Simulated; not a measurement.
# Simulated STM of Ag(110)-(1x3)-Tl surface alloy, part 3 of 3

Aim: Tersoff-Hamann images and vacuum spectra of Ag(110)-(1x3)-Tl surface alloy.

Plane-wave DFT, PBE, built-in PAW (the session's first sound run).

So far, work function, upper face (eV): step 2 (relaxing the slab) 3.93.

### Step 3. Band densities for the images (continued)

Level of this step: plane-wave DFT, PBE, built-in PAW; Tersoff-Hamann images.

Band density in the ca plane at fractional y = 0.000, with atoms of Ag and Tl within 0.2 Å of it.

Ten steps, logarithmic in the rise over the least value, from '0' (0.00 Å⁻³) to '9' (0.22 Å⁻³), each cell a mean:
```
34667886444679875445787665321000000000000000
23556554444555554444555654321000000000000000
22345554444444444445555543211000000000000000
12334445555444444555554443211000000000000000
12344455555544455555555444321100000000000000
23455555444455555555555555432100000000000000
24566665444566665555444556643210000000000000
34567986444579975554436655654210000000000000
34567886444578875554435555653210000000000000
23556555444555555555544556543210000000000000
22345555444445555555555554432100000000000000
12334445555544445555555443221000000000000000
12344445555444444455555443211000000000000000
23455554444444444444555543211000000000000000
24566665444567654444666654321000000000000000
34667986445689975446898765321000000000000000
34567886444689875445787665321000000000000000
23556554444555555444556654311000000000000000
22345554444455555555555443210000000000000000
12334445555444455555554432110000000000000000
12344445554444555555554432210000000000000000
23455554444455555444555543210000000000000000
24566665444567655444566654321000000000000000
34667986445789975446898665321000000000000000
```
Columns run along c (16.0 Å, from fractional 0.29 to 0.98 of the cell), rows up along a (12.3 Å). Atoms in or near the plane, at fractional coordinates: Ag at (0.37, 0.00), Ag at (0.37, 0.33), Ag at (0.37, 0.67), Ag at (0.50, 0.00), Ag at (0.50, 0.33), Ag at (0.50, 0.67), Ag at (0.62, 0.00), Ag at (0.62, 0.33), Tl at (0.65, 0.67).

By hand: a state at energy E under a flat barrier decays with κ = 0.512 √(barrier in eV) Å⁻¹. For the window at +0.3 V the mean barrier is 3.98 − (+0.15) = 3.83 eV, so κ = 1.00 Å⁻¹ for states at the zone centre; the fit gives 1.06 Å⁻¹. It is larger, as for states with momentum along the surface, which decay faster.

Over the biases and setpoints the corrugation runs from 0.54 to 1.5 Å.

### Step 4. The same run with other settings

A run with a changed input: it repeats the earlier run that gave the images with kpoints.mp_grid.grid from [6, 20, 1] to [2, 5, 1]; its output block differs too.

File input.yaml:

```yaml
crystal:
  lattice:
    - [12.27, 0.0, 0.0]
    - [0.0, 2.8920667351, 0.0]
    - [0.0, 0.0, 23.0841334701]
  atoms:
    - { symbol: Ag, position: [1.7e-09, 0.0, 0.3682182834] }
    - { symbol: Ag, position: [0.3333333317, 0.0, 0.3682182834] }
    - { symbol: Ag, position: [0.6666666667, 0.0, 0.3682182834] }
    - { symbol: Ag, position: [0.1666666667, 0.5, 0.4308601568] }
    - { symbol: Ag, position: [0.5000000017, 0.5, 0.4308601568] }
    - { symbol: Ag, position: [0.8333333317, 0.5, 0.4308601568] }
    - { symbol: Ag, position: [0.0006977971, 0.0, 0.4952300303] }
    - { symbol: Ag, position: [0.3326355363, 0.0, 0.4952300303] }
    - { symbol: Ag, position: [0.6666666667, 0.0, 0.4981365056] }
    - { symbol: Ag, position: [0.1666666667, 0.5, 0.5621344402] }
    - { symbol: Ag, position: [0.5008318466, 0.5, 0.5612917179] }
    - { symbol: Ag, position: [0.8325014867, 0.5, 0.5612917179] }
    - { symbol: Ag, position: [-0.000975879, 0.0, 0.6213214213] }
    - { symbol: Ag, position: [0.3343092123, 0.0, 0.6213214213] }
    - { symbol: Tl, position: [0.6666666667, 0.0, 0.6489218727] }
kpoints:
  mp_grid: { grid: [2, 5, 1] }
hamiltonian:
  xc: pbe
scf:
  occupations: { method: fermi_dirac, width: 0.05 }
  convergence: { dr2_threshold: 1.0e-09 }
  n_extra_bands: 30
efield:
  axis: 3
  dipole_correction: true
  ramp_position: 0.97
  ramp_width: 0.06
output:
  band_densities: [{ e_range: [-1.0, 0] }, { e_range: [0, 1.0] }]
  write_potential: true
  write_density: true
  volumetric_format: npy
```

On the command line:

```console
$ dft run input.yaml --threads 4 --pin off --max-ram 12288MiB --backend cpu --events-out ev --progress --plain --runs-dir out
```

Numbers of over 12 decimals in the logs are rounded to 6 here.

Output:

```text
[...]
Crystal: 15 atoms, lattice volume = 819.156 Å³
Basis set: ecut = 420 eV, 16001 PW (Γ)
Bands: 170, of which v1, the nominal top of the filled ones, is band 140 counted from 1 (139 counted from 0)
Symmetry: 4 space group operations
[...]
k-points: 6 of 10
[...]
SCF iter   1: F=—  HF=-117708.153789 eV  |F-HF|=—  |Δ(HF+E_count)|=         —  Δρ=2.22e-3  dr2=5.16e-1  ethr=1.77e-3  p=0.026 e·Å  D=5.76e-3 V/Å  ΔV_dip=-0.13 eV  dr2_dipole=1.01e-1  V_vac-E_F(+/−)=3.96/4.10 eV  ⟨swp⟩=6.8  Hψ=4078  notcnv=0  defer=72
[...]
SCF iter  12: F=-117708.108959 eV  HF=-117708.108959 eV  |F-HF|=8.29e-10  |Δ(HF+E_count)|=   2.27e-9  Δρ=2.59e-7  dr2=6.20e-10  ethr=1.00e-12  p=0.063 e·Å  D=1.39e-2 V/Å  ΔV_dip=-0.32 eV  dr2_dipole=4.00e-11  V_vac-E_F(+/−)=3.90/4.23 eV  ⟨swp⟩=17.0  Hψ=4507  notcnv=0
SCF 1 converged in 12 iterations: F = -117708.108959 eV  dr2 = 6.20e-10
[...]
SCF converged after 12 iterations
Free energy (F): -117708.108959 eV
[...]
Internal energy: -117708.046138 eV  (E = F + TS)
E sigma→0 (E₀):  -117708.077549 eV
Entropy (-TS):   -0.062821 eV (-4.188 meV/atom)
Fermi energy:    2.670185 eV
Dipole field:    D = 0.013949 V/Å  (p = 0.063146 e·Å, saw-weighted, corrected)
Work function:   Φ+ = 3.9037 eV   Φ− = 4.2258 eV
[...]
--- Band table (eV; the first three rows and the last of 6) ---
  k-point 0: bands = [... 136 lower, -0.0092, 0.1309, 1.2817, 1.3622, 1.5692, 1.6717, 2.3534, 2.9238, ... 26 higher]
  k-point 1: bands = [... 136 lower, 0.7276, 1.1535, 2.0988, 2.5137, 2.6688, 2.7482, 3.4111, 3.9161, ... 26 higher]
  k-point 2: bands = [... 136 lower, 2.9206, 2.9559, 3.3204, 4.0698, 4.2734, 4.5896, 4.9977, 5.0068, ... 26 higher]
  k-point 5: bands = [... 136 lower, 2.6761, 2.6821, 3.1038, 4.0921, 4.1339, 4.5356, 4.8792, 5.0015, ... 26 higher]
--- Band densities, each state counted as filled ---
  window                                       electrons  max residual (eV)  cut levels
  e_range: [-1, 0]                              4.400000             1.0e-6           0
  e_range: [0, 1]                               4.600000             1.9e-4           0
```

Wall time 35 s (4 threads of Arm Neoverse V2, shared host); peak memory 2.9 GiB.

| quantity | this run | earlier run | difference |
| --- | --- | --- | --- |
| work function, upper face (eV) | 3.904 | 3.984 | -0.080 |
| work function, lower face (eV) | 4.226 | 4.193 | 0.032 |
| dipole along the normal (e·Å) | 0.06315 | 0.04103 | 0.022 |
| decay constant at -1 V (Å⁻¹) | 1.119 | 1.108 | 0.011 |
| corrugation at -1 V, setpoint from 2.5 Å (Å) | 1.152 | 1.343 | -0.19 |
| decay constant at +1 V (Å⁻¹) | 0.9642 | 0.9780 | -0.014 |
| corrugation at +1 V, setpoint from 2.5 Å (Å) | 1.191 | 0.9625 | 0.23 |

What moves beyond 0.01 in its unit (for the dipole 0.5 % and 5e-5 e·Å, for corrugations under 0.1 Å a tenth of their size): dipole along the normal (+0.0221 e·Å), corrugation at +1 V, setpoint from 2.5 Å (+0.229 Å), corrugation at -1 V, setpoint from 2.5 Å (-0.192 Å), work function, upper face (-0.0805 eV) and work function, lower face (+0.0323 eV), among others.

The change shows in the results, which are not taken further.

### Step 5. A changed input

Another changed input: it repeats the earlier run that gave the images with scf.mixing.algorithm to broyden, scf.mixing.beta to 0.05 and basis.ecutwfc to 800 eV; its output block differs too.

Edit input.yaml of step 4 so:

```diff
@@ -22,3 +22,3 @@
 kpoints:
-  mp_grid: { grid: [2, 5, 1] }
+  mp_grid: { grid: [6, 20, 1] }
 hamiltonian:
@@ -29,2 +29,3 @@
   n_extra_bands: 30
+  mixing: { algorithm: broyden, beta: 0.05 }
 efield:
@@ -39 +40,3 @@
   volumetric_format: npy
+basis:
+  ecutwfc: "800 eV"
```

Output:

```text
[...]
Crystal: 15 atoms, lattice volume = 819.156 Å³
Basis set: ecut = 800 eV, 42139 PW (Γ)
Bands: 170, of which v1, the nominal top of the filled ones, is band 140 counted from 1 (139 counted from 0)
Symmetry: 4 space group operations
[...]
k-points: 44 of 120
[...]
SCF iter   1: F=—  HF=-117708.201381 eV  |F-HF|=—  |Δ(HF+E_count)|=         —  Δρ=1.05e-3  dr2=4.11e-2  ethr=1.77e-3  p=0.026 e·Å  D=5.76e-3 V/Å  ΔV_dip=-0.13 eV  dr2_dipole=1.70e-3  V_vac-E_F(+/−)=3.94/4.07 eV  ⟨swp⟩=13.8  Hψ=35143  notcnv=0  defer=688
[...]
SCF iter  19: F=-117708.210667 eV  HF=-117708.210667 eV  |F-HF|=2.91e-10  |Δ(HF+E_count)|=  3.64e-10  Δρ=1.65e-7  dr2=1.22e-10  ethr=1.00e-12  p=0.041 e·Å  D=9.06e-3 V/Å  ΔV_dip=-0.21 eV  dr2_dipole=1.21e-12  V_vac-E_F(+/−)=3.98/4.19 eV  ⟨swp⟩=1.1  Hψ=14341  notcnv=0
SCF 1 converged in 19 iterations: F = -117708.210667 eV  dr2 = 1.22e-10
[...]
WARN: The input density's exchange-correlation potential varies sharply where the density is thin. Do not read a vacuum level from v_tot or v_xc, or from such a field of the output density. On a cell that repeats whose density bears no net charge and no dipole along the vacuum's axis use v_es (v_loc + v_h of the components); under efield.dipole_correction with no amplitude use v_es + v_field, which holds any external [...]
SCF converged after 19 iterations
Stability not checked: this state was not tested for a lower state beside it, because the mixer in use, unlike msr1, does not test its closes by its own steps (another_mixer; see scf.mixing.algorithm and scf.lower_state_search)
an eigenvalue changed by more than its tolerance at an iteration that met the thresholds in force, so the SCF went on 2 times: the last check was not made
the last check of whether an eigenvalue changes by more than its tolerance under the output density was not made (no_room)
Free energy (F): -117708.210667 eV
[...]
Internal energy: -117708.165707 eV  (E = F + TS)
E sigma→0 (E₀):  -117708.188187 eV
Entropy (-TS):   -0.044960 eV (-2.997 meV/atom)
Fermi energy:    2.679292 eV
Dipole field:    D = 0.009056 V/Å  (p = 0.040998 e·Å, saw-weighted, corrected)
Work function:   Φ+ = 3.9842 eV   Φ− = 4.1932 eV
[...]
--- Band table (eV; the first three rows and the last of 44) ---
  k-point 0: bands = [... 136 lower, -0.1174, 0.1427, 1.1818, 1.2881, 1.5934, 1.6434, 2.3598, 2.8898, ... 26 higher]
  k-point 1: bands = [... 136 lower, -0.1582, 0.2397, 1.2482, 1.3898, 1.6796, 1.7264, 2.4398, 2.9674, ... 26 higher]
  k-point 2: bands = [... 136 lower, 0.0032, 0.4690, 1.4266, 1.6547, 1.9153, 1.9578, 2.6627, 3.1820, ... 26 higher]
  k-point 43: bands = [... 136 lower, 2.8724, 3.3446, 3.4027, 3.7476, 3.9415, 4.1248, 4.4931, 5.0564, ... 26 higher]
--- Band densities, each state counted as filled ---
  window                                       electrons  max residual (eV)  cut levels
  e_range: [-1, 0]                              4.350000             4.9e-7           0
  e_range: [0, 1]                               4.783333             1.1e-4           0
```

Elapsed: 15 min, on 4 threads; peak memory 11 GiB.

Numbers from this step:

```yaml
energy_at_zero_smearing: -117708.1882 eV
dipole_along_the_normal: 0.04100 e·Å
decay_constant_at_minus_1_v: 1.107 Å⁻¹
decay_constant_at_plus_1_v: 0.9773 Å⁻¹
step_between_the_vacuum_levels: -0.2091 eV
```

Tip height over the top atom over a1 and a2. Constant current at the density 4.503e-04 e/Å^3, sample bias -1 V.

Ten even steps from '_' (1.76 Å) to '@' (3.11 Å):
```
::::::..______..::::::::::::::==**##@@@@@@@@@@##**==::::::::
::::::..______..::::::::::..::==**##@@@@@@@@@@##**==::..::::
::::::..______..::::::::::..::==**##@@@@@@@@@@##**==::..::::
::::::..______..::::::::::..::==**##@@@@@@@@@@##**==::..::::
::::....______....::::::::..::==**##%%@@@@@@%%##**==::..::::
::::....______....::::::::..::--**##%%@@@@@@%%##**--::..::::
::::....______....::::::::..::--++##%%@@@@@@%%##++--::..::::
::::....______....::::::....::--++##%%@@@@@@%%##++--::....::
::::....______....::::::....::--++##%%@@@@@@%%##++--::....::
::::....______....::::::....::--++##%%@@@@@@%%##++--::....::
::::..__________..::::::....::--++##%%@@@@@@%%##++--::....::
::::..__________..::::::....::--++##%%@@@@@@%%##++--::....::
::::..__________..::::::....::--++##%%@@@@@@%%##++--::....::
::::..__________..::::::....::--++##%%@@@@@@%%##++--::....::
::::..__________..::::::....::--++##%%@@@@@@%%##++--::....::
::::..__________..::::::....::--++##%%@@@@@@%%##++--::....::
::::....______....::::::....::--++##%%@@@@@@%%##++--::....::
::::....______....::::::....::--++##%%@@@@@@%%##++--::....::
::::....______....::::::....::--++##%%@@@@@@%%##++--::....::
::::....______....::::::::..::--++##%%@@@@@@%%##++--::..::::
::::....______....::::::::..::--**##%%@@@@@@%%##**--::..::::
::::....______....::::::::..::==**##%%@@@@@@%%##**==::..::::
::::::..______..::::::::::..::==**##@@@@@@@@@@##**==::..::::
::::::..______..::::::::::..::==**##@@@@@@@@@@##**==::..::::
::::::..______..::::::::::..::==**##@@@@@@@@@@##**==::..::::
::::::..______..::::::::::::::==**##@@@@@@@@@@##**==::::::::
::::::..______..::::::::::::::==**##@@@@@@@@@@##**==::::::::
```
Columns: a1 from 0 to 0.967; rows upwards: a2 from 0 to 0.963.

Tip height over the top atom over a1 and a2. Constant current at the density 6.597e-04 e/Å^3, sample bias +1 V.

Values in Å, 12 rows by 16 columns, each cell a mean:
```
2.39 2.27 2.11 2.13 2.30 2.39 2.35 2.26 2.44 2.77 2.94 2.93 2.73 2.41 2.27 2.36
2.38 2.27 2.10 2.12 2.29 2.38 2.34 2.25 2.43 2.75 2.93 2.92 2.71 2.39 2.26 2.35
2.37 2.26 2.09 2.11 2.28 2.37 2.33 2.24 2.41 2.73 2.91 2.89 2.69 2.38 2.25 2.35
2.36 2.24 2.08 2.10 2.27 2.36 2.32 2.23 2.39 2.71 2.88 2.87 2.66 2.35 2.24 2.33
2.35 2.23 2.07 2.09 2.26 2.35 2.31 2.22 2.37 2.68 2.86 2.84 2.64 2.34 2.23 2.33
2.35 2.23 2.06 2.08 2.25 2.35 2.31 2.21 2.36 2.67 2.85 2.83 2.63 2.33 2.22 2.32
2.35 2.23 2.06 2.08 2.25 2.35 2.31 2.21 2.36 2.67 2.85 2.83 2.63 2.33 2.22 2.32
2.36 2.24 2.07 2.09 2.26 2.36 2.32 2.22 2.38 2.69 2.87 2.85 2.65 2.34 2.23 2.33
2.37 2.25 2.08 2.10 2.27 2.37 2.33 2.24 2.40 2.72 2.89 2.88 2.68 2.36 2.24 2.34
2.38 2.26 2.10 2.12 2.28 2.38 2.34 2.25 2.42 2.74 2.92 2.90 2.70 2.38 2.25 2.35
2.39 2.27 2.11 2.12 2.29 2.39 2.35 2.26 2.44 2.76 2.94 2.92 2.72 2.40 2.26 2.36
2.39 2.27 2.11 2.13 2.30 2.39 2.35 2.26 2.45 2.77 2.95 2.93 2.73 2.41 2.27 2.36
```
Columns: a1 from 0 to 0.967; rows upwards: a2 from 0 to 0.963.

| quantity | this run | earlier run | difference |
| --- | --- | --- | --- |
| work function, upper face (eV) | 3.984 | 3.984 | -5.6e-5 |
| work function, lower face (eV) | 4.193 | 4.193 | -2.3e-4 |
| dipole along the normal (e·Å) | 0.04100 | 0.04103 | -3.2e-5 |
| decay constant at -1 V (Å⁻¹) | 1.107 | 1.108 | -9.7e-4 |
| corrugation at -1 V, setpoint from 2.5 Å (Å) | 1.343 | 1.343 | 2.7e-5 |
| decay constant at +1 V (Å⁻¹) | 0.9773 | 0.9780 | -7.0e-4 |
| corrugation at +1 V, setpoint from 2.5 Å (Å) | 0.9617 | 0.9625 | -8.2e-4 |

Nothing in the table moves by 0.01 in its unit (for the dipole 0.5 % and 5e-5 e·Å). The run took 19 SCF cycles against 10.

### Step 6. What came out

| Quantity | Value |
| --- | --- |
| work function | 3.98 eV |
| filled states, sample bias -0.3 V, setpoint the mean density at 2.5 Å | corrugation 1.5 Å, highest over Tl |
| filled states, sample bias -0.3 V, setpoint the mean density at 4 Å | corrugation 1.3 Å, highest over Tl |
| filled states, sample bias -1 V, setpoint the mean density at 2.5 Å | corrugation 1.3 Å, highest over Tl |
| filled states, sample bias -1 V, setpoint the mean density at 4 Å | corrugation 1.2 Å, highest over Tl |
| filled states, sample bias -2 V, setpoint the mean density at 2.5 Å | corrugation 1.2 Å, highest over Tl |
| filled states, sample bias -2 V, setpoint the mean density at 4 Å | corrugation 0.96 Å, highest over Tl |
| empty states, sample bias +0.3 V, setpoint the mean density at 2.5 Å | corrugation 1.5 Å, highest over Tl |
| empty states, sample bias +0.3 V, setpoint the mean density at 4 Å | corrugation 1.3 Å, highest over Tl |
| empty states, sample bias +1 V, setpoint the mean density at 2.5 Å | corrugation 0.96 Å, highest over Tl |
| empty states, sample bias +1 V, setpoint the mean density at 4 Å | corrugation 0.54 Å, highest over Tl |
| empty states, sample bias +2 V, setpoint the mean density at 2.5 Å | corrugation 1.1 Å, highest over Tl |
| empty states, sample bias +2 V, setpoint the mean density at 4 Å | corrugation 0.74 Å, highest over Tl |

In words: The bright spots lie over Tl in the filled states and over Tl in the empty states, with corrugations from 0.54 to 1.5 Å. Between 3 and 5 Å the density falls as exp(−2κz) with κ from 0.91 to 1.13 Å⁻¹, so the current drops by a factor of 6.2 to 9.7 per ångström. The Tersoff-Hamann model takes an s-wave tip and leaves out forces between tip and sample. Images nearer than 3 Å are at the edge of what it can describe. The in-plane cell was held at the value typed in, not relaxed. Spin-orbit coupling is left out, which matters for the bands of elements this heavy.

[Logs are printed without paths, hosts, clocks, repeated set-up lines and the standing remarks that a program may print on its own settings, such as how far it seeks lower states.]

[Hosts, paths, dates, database ids (printed as entryN), source tags and the programs' standing remarks are cut or masked in the printed files.]
